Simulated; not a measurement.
## AgF (model cell, started as zinc blende), mode at q = (0.25, -0.5, -0.25) of 53.9i cm⁻¹, pattern of space group no. 121: energy from the parent against largest atomic shift, fitted and tested on a withheld row

System: AgF (model cell, started as zinc blende), mode at q = (0.25, -0.5, -0.25) of 53.9i cm⁻¹, pattern of space group no. 121, 4 Ag and 4 F in the cell. Cell as run: a = 5.322, b = 5.322, c = 6.518 Å, angles 65.9, 65.9, 90.0°, 8 atoms. From the study “What AgF (model cell, started as zinc blende) distorts into”.

Method: DFT PBEsol, scalar-relativistic, plane waves, PAW. Settings shared by all rows: cutoff 420 eV, Methfessel-Paxton occupations, smearing width 0.15 eV. Each path keeps the symmetry of its pattern, so a lower phase may lie along a pattern not tried. The starting cell was built on a prototype and not taken from a measurement, so the phase need not exist.

Results; the value marked ? is withheld:

```tsv
largest atomic shift (Å)	energy from the parent (meV/atom)
0	0.00
0.04	-0.37
0.08	-1.45
0.14	-4.34
0.22	-10.07
0.32	-18.77
0.45	-27.46
0.6	?
```

Fit the rows given and predict the energy from the parent at largest atomic shift = 0.6 Å.

**Law.** Measured from the parent, where it is zero, the energy is expanded in even powers of the amplitude, as for a mode whose two signs are alike. In symbols, E = c2 u² + c4 u⁴ + c6 u⁶, with energy from the parent in meV/atom.

**Fit.** Least squares on 6 rows gives c2 = -229.874, c4 = 444.036 and c6 = 106.117.

```tsv
largest atomic shift (Å)	computed	fit	computed − fit
0.04	-0.37	-0.367	-0.003
0.08	-1.45	-1.453	0.003
0.14	-4.34	-4.334	-0.006
0.22	-10.07	-10.074	0.004
0.32	-18.77	-18.769	-0.001
0.45	-27.46	-27.460	0.000
```

The quadratic term is negative, so the parent is unstable along this mode; the fit's minimum lies at u = 0.488 Å, 28.1 meV/atom down.

**Prediction.** At largest atomic shift = 0.6 Å the law predicts -20.257 meV/atom. The computed value is -17.20 meV/atom, 3.057 above the prediction (15.1 % of it). The row lies beyond the fitted rows, so this is an extrapolation. The miss is 900 times the rms residual of the fit, 0.003.

So the prediction fails: the law follows the fitted rows but not this one.

Measured cost of this study's runs, whether or not they are used above (PBEsol, AgF, cutoff 420 eV), all on 4 threads of Arm Neoverse V2, shared host:

| run | atoms | k-mesh | q-mesh | runs | wall time |
| --- | --- | --- | --- | --- | --- |
| SCF | 2 | 6×6×6 | – | 1 | 0.42 s |
| cell relaxation | 2 | 12×12×12 | – | 2 | 2.5 to 7 s each |
| DFPT phonons | 2 | 12×12×12 | – | 1 | 8.4 s |
| DFPT phonons | 2 | 12×12×12 | 4×4×4 | 1 | 4.2 min |
| SCF | 8 | 8×8×8 | – | 8 | 9.1 to 11 s each |

[Logs are printed without paths, hosts, clocks, repeated set-up lines and the standing remarks that a program may print on its own settings, such as how far it seeks lower states.]

[Hosts, paths, dates, database ids (printed as entryN), source tags and the programs' standing remarks are cut or masked in the printed files.]
